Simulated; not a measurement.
**Simulated STM of Pd(511)**

What would an STM show on Pd(511) at several biases?

Method: plane-wave DFT, PBE-D3(BJ), built-in PAW, in the first sound run; inputs show where later runs differ.

**1. Set-up**

The cell holds 11 atoms: 11 Pd. Cell: a = 2.751 Å, b = 7.278 Å, c = 24.486 Å, α = 90.0°, β = 90.0°, γ = 100.9°. Vacuum lies along c.

**2. Relaxing the slab**

The structure is relaxed first, because levels and dipoles at a surface follow the positions of the outer atoms.

Contents of input.yaml:

```yaml
crystal:
  lattice:
    - [2.75064538, 0.0, 0.0]
    - [-1.37532269, 7.14638632, 0.0]
    - [0.0, 0.0, 24.4863084905]
  atoms:
    - { symbol: Pd, position: [0.55555556, 0.11111111, 0.3471327662] }
    - { symbol: Pd, position: [0.74074074, 0.48148148, 0.3777062129] }
    - { symbol: Pd, position: [0.92592593, 0.85185185, 0.4082796597] }
    - { symbol: Pd, position: [0.11111111, 0.22222222, 0.4388531065] }
    - { symbol: Pd, position: [0.2962963, 0.59259259, 0.4694265532] }
    - { symbol: Pd, position: [0.48148148, 0.96296296, 0.5] }
    - { symbol: Pd, position: [0.66666667, 0.33333333, 0.5305734468] }
    - { symbol: Pd, position: [0.85185185, 0.7037037, 0.5611468935] }
    - { symbol: Pd, position: [0.03703704, 0.07407407, 0.5917203403] }
    - { symbol: Pd, position: [0.22222222, 0.44444444, 0.6222937871] }
    - { symbol: Pd, position: [0.40740741, 0.81481481, 0.6528672338] }
kpoints:
  mp_grid: { grid: [10, 4, 1] }
hamiltonian:
  xc: pbe
  dispersion: d3bj
scf:
  occupations: { method: fermi_dirac, width: 0.1 }
  convergence: { dr2_threshold: 1.0e-08 }
efield:
  axis: 3
  dipole_correction: true
  ramp_position: 0.97
  ramp_width: 0.06
relax:
  f_tol: 0.015
  max_steps: 90
  constraints: [{ sites: [0, 1, 2] }]
output:
  write_potential: true
  write_density: true
  volumetric_format: npy
```

Launch:

```
dft run input.yaml --threads 4 --pin off --max-ram 6144MiB --backend cpu --events-out ev --progress --plain --runs-dir out
```

Numbers of over 12 decimals in the logs are rounded to 6 here.

What it wrote:

```text
Warning: crystal.symmetry: narrowed to the stabiliser of the k-point mesh — unitary ops 2 → 1; excluded 1 operation that carries a point of the 10×4×1 mesh (shift [0, 0, 0]) off the mesh (the run samples exactly the mesh kpoints.mp_grid names, as under crystal.symmetry.detect: false, and its converged state has the mesh's symmetry, not the crystal's; ε∞, the Born charges and the force constants of a linear response (`dielectric:` by the response, `phonons.method: dfpt`) are averaged over those of the crystal's operations that the state keeps within a tolerance, where `mesh_tensors`, `unaveraged_element` or `gamma_mean_max_change_ev_ang2` stands beside them; [rest of the remark cut]
Engine: dft, x86_64-unknown-linux-gnu
Pseudopotentials: kind: paw
Pseudopotential: Pd, paw, valence charge 18, recommended cutoff 420 eV (normal), Pd.paw
Functional definition: PBE
  parameter kappa = 0.804
  parameter beta = 0.066725
  exchange = pbe_x(kappa = kappa, mu = beta*pi^2/3)
  correlation = pbe_c(beta = beta)
Crystal: 11 atoms, lattice volume = 481.332 Å³
Basis set: ecut = 420 eV, 9431 PW (Γ), exchange–correlation on 40×100×360 points (8 copies of the dense FFT grid, shifted against one another)
Bands: 119, of which v1, the nominal top of the filled ones, is band 99 counted from 1 (98 counted from 0)
Symmetry: 1 space group operations
k-points: 22 of 40 (time reversal used)
Non-local potential: Pd, projectors of the file, l = 0: 2, l = 1: 2, l = 2: 2, l = 3: 1
PAW form: soft (Blöchl's): semilocal exchange-correlation on the pseudo side does not see the compensation charge
PAW one-centre angular grid: Pd, 590 points (default); XC on 64 Gauss nodes
Initial density: superposition of atomic densities (neutral atoms: chi_scale 0, normalization atom), corrected by the library's trained network
Initial wavefunctions: pseudopotential atomic-orbital guess
Functional: x = pbe(κ = 0.804, μ = 0.219515), c = pbe(β = 0.066725)
SCF iter   1: F=—  HF=-76703.049611 eV  |F-HF|=—  |Δ(HF+E_count)|=         —  Δρ=8.52e-3  dr2=2.26e0  ethr=1.77e-3  p=0.000 e·Å  D=1.91e-13 V/Å  ΔV_dip=-0.00 eV  dr2_dipole=1.08e-7  V_vac-E_F(+/−)=4.67/4.67 eV  ⟨swp⟩=7.6  Hψ=11186  notcnv=0  defer=82
efield: sawtooth ramp at fractional position 0.9700 (set: `efield.ramp_position`, or a place that a band, a saddle search or an elastic batch's reference lends), width 0.0600; the density the first Hamiltonian is built on has a dipole p = 0.000 e·Å; the dipole correction subtracts the counter field D = 1.91e-13 V/Å, which shifts the + side's vacuum level by -0.00 eV against the − side's; the planar-averaged density in the ramp window peaks in size at 6.0e-6 e/Å³
preconditioner: auto → LDOS  [metal: Δε(μ)=0.002 eV  Ē_g=6.597 eV  σ=0.100 eV  W_gap=0.00  n_scr=90 (ndim 8)  ℏωp=17.8 eV  f_vac=0.606  D(μ)=21.67/eV (n_scr^D=204)  β→1.0]
SCF iter   2: F=—  HF=-76703.005964 eV  |F-HF|=—  |Δ(HF+E_count)|=   4.36e-2  Δρ=6.03e-3  dr2=2.44e-1  ethr=1.14e-3  p=-0.000 e·Å  D=-5.14e-5 V/Å  ΔV_dip=0.00 eV  dr2_dipole=1.69e-7  V_vac-E_F(+/−)=4.98/4.98 eV  ⟨swp⟩=2.6  Hψ=3262  notcnv=0  defer=142
SCF iter   3: F=—  HF=-76702.984836 eV  |F-HF|=—  |Δ(HF+E_count)|=   2.11e-2  Δρ=2.06e-3  dr2=1.41e-1  ethr=1.23e-4  p=0.000 e·Å  D=1.33e-5 V/Å  ΔV_dip=-0.00 eV  dr2_dipole=1.26e-8  V_vac-E_F(+/−)=4.91/4.91 eV  ⟨swp⟩=2.0  Hψ=3945  notcnv=0  defer=142
SCF iter   4: F=—  HF=-76702.980399 eV  |F-HF|=—  |Δ(HF+E_count)|=   4.44e-3  Δρ=8.34e-4  dr2=4.97e-3  ethr=7.11e-5  p=-0.000 e·Å  D=-5.37e-6 V/Å  ΔV_dip=0.00 eV  dr2_dipole=2.68e-8  V_vac-E_F(+/−)=4.96/4.96 eV  ⟨swp⟩=1.5  Hψ=2488  notcnv=0  defer=142
SCF iter   5: F=—  HF=-76702.980780 eV  |F-HF|=—  |Δ(HF+E_count)|=   3.81e-4  Δρ=3.83e-4  dr2=1.39e-3  ethr=2.51e-6  p=0.000 e·Å  D=1.56e-6 V/Å  ΔV_dip=-0.00 eV  dr2_dipole=8.51e-10  V_vac-E_F(+/−)=4.96/4.96 eV  ⟨swp⟩=2.0  Hψ=3832  notcnv=0  defer=142
SCF iter   6: F=—  HF=-76702.980940 eV  |F-HF|=—  |Δ(HF+E_count)|=   1.60e-4  Δρ=1.81e-4  dr2=3.31e-4  ethr=7.03e-7  p=-0.000 e·Å  D=-1.83e-7 V/Å  ΔV_dip=0.00 eV  dr2_dipole=8.55e-9  V_vac-E_F(+/−)=4.95/4.95 eV  ⟨swp⟩=1.6  Hψ=2598  notcnv=0  defer=142
SCF iter   7: F=—  HF=-76702.980939 eV  |F-HF|=—  |Δ(HF+E_count)|=   1.47e-6  Δρ=6.88e-5  dr2=4.19e-5  ethr=1.67e-7  p=0.000 e·Å  D=9.14e-7 V/Å  ΔV_dip=-0.00 eV  dr2_dipole=7.82e-9  V_vac-E_F(+/−)=4.95/4.95 eV  ⟨swp⟩=1.2  Hψ=2492  notcnv=0  defer=142
SCF iter   8: F=—  HF=-76702.980945 eV  |F-HF|=—  |Δ(HF+E_count)|=   5.97e-6  Δρ=2.29e-5  dr2=5.90e-6  ethr=2.12e-8  p=-0.000 e·Å  D=-5.64e-7 V/Å  ΔV_dip=0.00 eV  dr2_dipole=1.28e-10  V_vac-E_F(+/−)=4.95/4.95 eV  ⟨swp⟩=2.3  Hψ=3713  notcnv=0  defer=142
SCF iter   9: F=—  HF=-76702.980744 eV  |F-HF|=—  |Δ(HF+E_count)|=   2.01e-4  Δρ=1.37e-5  dr2=1.65e-6  ethr=2.98e-9  p=0.000 e·Å  D=2.13e-7 V/Å  ΔV_dip=-0.00 eV  dr2_dipole=1.05e-11  V_vac-E_F(+/−)=4.95/4.95 eV  ⟨swp⟩=2.0  Hψ=3657  notcnv=0  defer=134
SCF iter  10: F=—  HF=-76702.980744 eV  |F-HF|=—  |Δ(HF+E_count)|=   2.23e-7  Δρ=7.75e-6  dr2=6.05e-7  ethr=8.35e-10  p=-0.000 e·Å  D=-1.38e-8 V/Å  ΔV_dip=0.00 eV  dr2_dipole=1.39e-13  V_vac-E_F(+/−)=4.95/4.95 eV  ⟨swp⟩=2.3  Hψ=3752  notcnv=0  defer=134
SCF iter  11: F=—  HF=-76702.980744 eV  |F-HF|=—  |Δ(HF+E_count)|=   1.61e-7  Δρ=3.79e-6  dr2=1.21e-7  ethr=3.06e-10  p=-0.000 e·Å  D=-3.75e-8 V/Å  ΔV_dip=0.00 eV  dr2_dipole=6.64e-12  V_vac-E_F(+/−)=4.95/4.95 eV  ⟨swp⟩=2.2  Hψ=3526  notcnv=0  defer=134
SCF iter  12: F=—  HF=-76702.980745 eV  |F-HF|=—  |Δ(HF+E_count)|=   1.26e-7  Δρ=1.26e-6  dr2=1.50e-8  ethr=6.12e-11  p=0.000 e·Å  D=5.29e-8 V/Å  ΔV_dip=-0.00 eV  dr2_dipole=1.73e-12  V_vac-E_F(+/−)=4.95/4.95 eV  ⟨swp⟩=2.1  Hψ=3585  notcnv=0  defer=134
SCF iter  13: F=-76702.980745 eV  HF=-76702.980745 eV  |F-HF|=1.35e-8  |Δ(HF+E_count)|=   2.71e-8  Δρ=6.62e-7  dr2=4.45e-9  ethr=5.05e-12  p=-0.000 e·Å  D=-3.13e-8 V/Å  ΔV_dip=0.00 eV  dr2_dipole=1.13e-11  V_vac-E_F(+/−)=4.95/4.95 eV  ⟨swp⟩=8.7  Hψ=15554  notcnv=0
SCF 1 converged in 13 iterations: F = -76702.980745 eV  dr2 = 4.45e-9
  greatest PAW one-centre occupation: 0.999 electrons in one spin orbital (limit 2), on the Pd atom at site 10 (counted from 0), in its partial waves of l = 0
relax step   1: F+E_penalty+E_count = -76702.98074464 eV  Δ(F+E_penalty+E_count) = +0.000e0 eV  max|allowed force component| = 3.945e-1 eV/Å  Δτ_max = 0.0000 Å  (13 SCF iters, accepted)
Initial density: handed on by an earlier stage of this run
Initial wavefunctions: those handed on with the density
iter 1 solved again at ethr=2.46e-4 eV; its pass at ethr=3.10e-3 eV (dr2=4.86e-1 eV) is discarded
[...]
SCF iter  13: F=-76703.018917 eV  HF=-76703.018917 eV  |F-HF|=5.65e-9  |Δ(HF+E_count)|=   1.19e-8  Δρ=2.93e-7  dr2=7.67e-10  ethr=5.05e-12  p=-0.004 e·Å  D=-1.34e-3 V/Å  ΔV_dip=0.03 eV  dr2_dipole=1.22e-14  V_vac-E_F(+/−)=4.99/4.96 eV  ⟨swp⟩=8.1  Hψ=15186  notcnv=0
SCF 2 converged in 13 iterations: F = -76703.018917 eV  dr2 = 7.67e-10
  greatest PAW one-centre occupation: 0.999 electrons in one spin orbital (limit 2), on the Pd atom at site 0 (counted from 0), in its partial waves of l = 0
relax step   2: F+E_penalty+E_count = -76703.01891730 eV  Δ(F+E_penalty+E_count) = -3.817e-2 eV  max|allowed force component| = 1.226e-1 eV/Å  Δτ_max = 0.1249 Å  (13 SCF iters, accepted)
SCF iter   1: F=—  HF=-76703.022765 eV  |F-HF|=—  |Δ(HF+E_count)|=         —  Δρ=1.36e-3  dr2=6.36e-3  ethr=1.06e-4  p=-0.004 e·Å  D=-1.34e-3 V/Å  ΔV_dip=0.03 eV  dr2_dipole=1.29e-4  V_vac-E_F(+/−)=4.99/4.96 eV  ⟨swp⟩=3.0  Hψ=4855  notcnv=0  defer=154
efield: sawtooth ramp at fractional position 0.9700 (set: `efield.ramp_position`, or a place that a band, a saddle search or an elastic batch's reference lends), width 0.0600; the density the first Hamiltonian is built on has a dipole p = -0.004 e·Å; the dipole correction subtracts the counter field D = -1.34e-3 V/Å, which shifts the + side's vacuum level by +0.03 eV against the − side's; the planar-averaged density in the ramp window peaks in size at 1.2e-6 e/Å³
preconditioner: auto → LDOS  [metal: Δε(μ)=0.006 eV  Ē_g=6.735 eV  σ=0.100 eV  W_gap=0.02  n_scr=90 (ndim 8)  ℏωp=17.8 eV  f_vac=0.605  D(μ)=21.72/eV (n_scr^D=204)  β→1.0]
SCF iter   2: F=—  HF=-76703.021934 eV  |F-HF|=—  |Δ(HF+E_count)|=   8.31e-4  Δρ=7.44e-4  dr2=4.22e-3  ethr=3.21e-6  p=-0.006 e·Å  D=-2.08e-3 V/Å  ΔV_dip=0.05 eV  dr2_dipole=3.45e-4  V_vac-E_F(+/−)=5.01/4.96 eV  ⟨swp⟩=3.0  Hψ=5676  notcnv=0  defer=154
SCF iter   3: F=—  HF=-76703.020922 eV  |F-HF|=—  |Δ(HF+E_count)|=   1.01e-3  Δρ=2.22e-4  dr2=4.68e-4  ethr=2.13e-6  p=-0.004 e·Å  D=-1.60e-3 V/Å  ΔV_dip=0.04 eV  dr2_dipole=1.09e-5  V_vac-E_F(+/−)=5.00/4.96 eV  ⟨swp⟩=2.0  Hψ=4050  notcnv=0  defer=154
SCF iter   4: F=—  HF=-76703.020845 eV  |F-HF|=—  |Δ(HF+E_count)|=   7.67e-5  Δρ=9.79e-5  dr2=7.92e-5  ethr=2.37e-7  p=-0.004 e·Å  D=-1.63e-3 V/Å  ΔV_dip=0.04 eV  dr2_dipole=4.28e-7  V_vac-E_F(+/−)=5.00/4.96 eV  ⟨swp⟩=3.0  Hψ=4472  notcnv=0  defer=154
SCF iter   5: F=—  HF=-76703.020832 eV  |F-HF|=—  |Δ(HF+E_count)|=   1.27e-5  Δρ=4.67e-5  dr2=3.21e-5  ethr=4.00e-8  p=-0.004 e·Å  D=-1.66e-3 V/Å  ΔV_dip=0.04 eV  dr2_dipole=2.14e-7  V_vac-E_F(+/−)=5.00/4.96 eV  ⟨swp⟩=2.2  Hψ=3625  notcnv=0  defer=154
SCF iter   6: F=—  HF=-76703.020834 eV  |F-HF|=—  |Δ(HF+E_count)|=   2.17e-6  Δρ=2.63e-5  dr2=6.82e-6  ethr=1.62e-8  p=-0.004 e·Å  D=-1.65e-3 V/Å  ΔV_dip=0.04 eV  dr2_dipole=1.14e-7  V_vac-E_F(+/−)=5.00/4.96 eV  ⟨swp⟩=1.1  Hψ=2467  notcnv=0  defer=154
SCF iter   7: F=—  HF=-76703.020632 eV  |F-HF|=—  |Δ(HF+E_count)|=   2.02e-4  Δρ=9.23e-6  dr2=7.06e-7  ethr=3.44e-9  p=-0.004 e·Å  D=-1.66e-3 V/Å  ΔV_dip=0.04 eV  dr2_dipole=5.67e-10  V_vac-E_F(+/−)=5.00/4.96 eV  ⟨swp⟩=2.0  Hψ=3068  notcnv=0  defer=154
SCF iter   8: F=—  HF=-76703.020632 eV  |F-HF|=—  |Δ(HF+E_count)|=   3.34e-7  Δρ=3.53e-6  dr2=1.25e-7  ethr=3.57e-10  p=-0.004 e·Å  D=-1.66e-3 V/Å  ΔV_dip=0.04 eV  dr2_dipole=9.06e-9  V_vac-E_F(+/−)=5.00/4.96 eV  ⟨swp⟩=1.9  Hψ=3403  notcnv=0  defer=154
SCF iter   9: F=—  HF=-76703.020633 eV  |F-HF|=—  |Δ(HF+E_count)|=   8.82e-8  Δρ=1.99e-6  dr2=3.99e-8  ethr=6.33e-11  p=-0.004 e·Å  D=-1.66e-3 V/Å  ΔV_dip=0.04 eV  dr2_dipole=1.73e-9  V_vac-E_F(+/−)=5.00/4.96 eV  ⟨swp⟩=1.5  Hψ=2793  notcnv=0  defer=154
SCF iter  10: F=-76703.020633 eV  HF=-76703.020633 eV  |F-HF|=9.98e-9  |Δ(HF+E_count)|=   3.30e-8  Δρ=8.20e-7  dr2=7.12e-9  ethr=5.05e-12  p=-0.004 e·Å  D=-1.66e-3 V/Å  ΔV_dip=0.04 eV  dr2_dipole=1.49e-12  V_vac-E_F(+/−)=5.00/4.96 eV  ⟨swp⟩=7.7  Hψ=16687  notcnv=0
SCF 3 converged in 10 iterations: F = -76703.020633 eV  dr2 = 7.12e-9
relax step   3: F+E_penalty+E_count = -76703.02063256 eV  Δ(F+E_penalty+E_count) = -1.715e-3 eV  max|allowed force component| = 1.080e-2 eV/Å  Δτ_max = 0.0221 Å  (10 SCF iters, accepted)
NSCF: frozen V_eff on 22 k-points
the band table was solved once a step of the walk had ended and its energy, with any forces and stress, was formed, with the checks that follow a solve (14084 applications of the Hamiltonian). They found nothing against the state; the energy, forces and stress were not computed again (output.eigenvalues in the input reference)
SCF converged after 10 iterations
Free energy (F): -76703.020633 eV
Harris-Foulkes:  -76703.020633 eV  (|F-HF|=9.98e-9)
Internal energy: -76702.326769 eV  (E = F + TS)
E sigma→0 (E₀):  -76702.673701 eV
Entropy (-TS):   -0.693863 eV (-63.078 meV/atom)
Fermi energy:    3.380929 eV
Dipole field:    D = -0.001658 V/Å  (p = -0.004410 e·Å, saw-weighted, corrected)
Work function:   Φ+ = 4.9972 eV   Φ− = 4.9566 eV
Levels:          The Fermi level and band energies are counted from a zero that moves with the ramp; work functions are not
--- Per-component energies (eV) ---
  E_band       = -4705.720861
  E_kinetic    = 5649.423656
  E_local      = -343084.491722  (includes V_loc(G=0)·N_el)
  E_nonlocal   = 2393.903102
  E_hartree    = 168141.925133
  E_xc         = -1849.205049
  E_vxc        = -2318.951662  (∫ρ·V_xc dr)
  E_paw        = -41256.221744  (= ΣΔE_a)
  E_vpaw       = -3629.463292  (= ΣTr[D̂ρ^β])
  E_aug_tail   = 0.002470  (compensation charges beyond the density's cutoff)
  E_efield     = 0.000004  (sawtooth field / dipole correction)
  E_vefield    = 0.004031  (∫n·V_field dr)
  E_ewald      = 133307.582853
  E_disp       = -5.245473  (pairwise vdW)
  E_smearing   = -0.693863  (= −TS)
  E_closure    = -0.000000  (closes the sum)
  Σ components = -76703.020633   (vs F -76703.020633, Δ=0.00e0)
--- Forces (eV/Å), atoms counted from 1 ---
  atom   1  Pd    -0.00112989     0.12887321     0.30053682
  atom   2  Pd    -0.00043069     0.02735541    -0.02475540
  atom   3  Pd     0.00155058    -0.15545989    -0.27692350
  atom   4  Pd     0.00009582    -0.00791925    -0.00829816
  atom   5  Pd     0.00001858     0.00041413    -0.00546876
  atom   6  Pd    -0.00017959     0.00144624     0.01015605
  atom   7  Pd    -0.00001892     0.00077595     0.01079713
  atom   8  Pd    -0.00004650     0.00451261     0.00846473
  atom   9  Pd     0.00014625    -0.01059702    -0.00187279
  atom  10  Pd    -0.00013391     0.00989601    -0.00363050
  atom  11  Pd     0.00012709     0.00068925    -0.00900392
  max |Σ_I F_I| component: 1.34e-5 eV/Å
--- Band table (eV; the first three rows and the last of 22) ---
  k-point 0: bands = [... 95 lower, 2.9752, 3.0263, 3.0955, 3.2267, 3.3690, 3.3884, 3.4456, 3.4577, ... 16 higher]
  k-point 1: bands = [... 95 lower, 3.0117, 3.0356, 3.0847, 3.2055, 3.2452, 3.3207, 3.3382, 3.4138, ... 16 higher]
  k-point 2: bands = [... 95 lower, 3.0369, 3.1544, 3.1641, 3.2721, 3.2773, 3.2916, 3.3691, 3.4015, ... 16 higher]
  k-point 21: bands = [... 95 lower, 3.4551, 3.5469, 3.7257, 3.7806, 5.2026, 5.8057, 6.0157, 6.4263, ... 16 higher]
--- Relaxed structure (3 steps of the walk, 3 accepted, 0 SCFs on fresh bases) ---
  F+E_penalty+E_count = -76703.02063256 eV   max|allowed force component| = 1.080e-2 eV/Å
  atoms:
    - { symbol: Pd, position: [0.555555555, 0.11111111, 0.3471327662] }
    - { symbol: Pd, position: [0.74074074, 0.48148148, 0.3777062129] }
    - { symbol: Pd, position: [0.925925925, 0.85185185, 0.4082796597] }
    - { symbol: Pd, position: [0.111150, 0.222663, 0.439329] }
    - { symbol: Pd, position: [0.297996, 0.595229, 0.469334] }
    - { symbol: Pd, position: [0.484170, 0.967472, 0.501605] }
    - { symbol: Pd, position: [0.667544, 0.334203, 0.531386] }
    - { symbol: Pd, position: [0.854405, 0.706713, 0.560277] }
    - { symbol: Pd, position: [0.042973, 0.084300, 0.596277] }
    - { symbol: Pd, position: [0.225170, 0.448580, 0.623256] }
    - { symbol: Pd, position: [0.407504, 0.812903, 0.650924] }
```

Run time: 2.5 min. Hardware: 4 threads of AMD EPYC 7R43, shared host; peak memory 1.8 GiB; 9.4 min of CPU time.

The steps of the relaxation:

```tsv
step	energy less that of the first step (eV)	largest force component (eV/Å)
1	0.0000	0.3945
2	-0.0382	0.1226
3	-0.0399	0.0108
```

The atoms that moved most (Å):

```tsv
atom	dx	dy	dz	length
Pd9	0.002	0.073	0.112	0.133
Pd6	0.001	0.032	0.039	0.051
Pd11	0.003	-0.014	-0.048	0.050
Pd10	0.002	0.030	0.024	0.038
Pd8	0.003	0.022	-0.021	0.030
Pd7	0.001	0.006	0.020	0.021
Pd5	0.001	0.019	-0.002	0.019
Pd4	0.000	0.003	0.012	0.012
```

This step gave:

* energy at zero smearing: -76702.6737 eV
* work function, upper face: 4.997 eV
* work function, lower face: 4.957 eV
* dipole along the normal: -0.004410 e·Å
* step between the vacuum levels: 0.04059 eV

The relaxation took 3 steps and lowered the energy by 0.040 eV; the largest force on the free atoms ends at 0.011 eV/Å.

The work function of the upper face is 5.00 eV.

[end of part 1 of 4]

[Logs are printed without paths, hosts, clocks, repeated set-up lines and the standing remarks that a program may print on its own settings, such as how far it seeks lower states.]

[Hosts, paths, dates, database ids (printed as entryN), source tags and the programs' standing remarks are cut or masked in the printed files.]
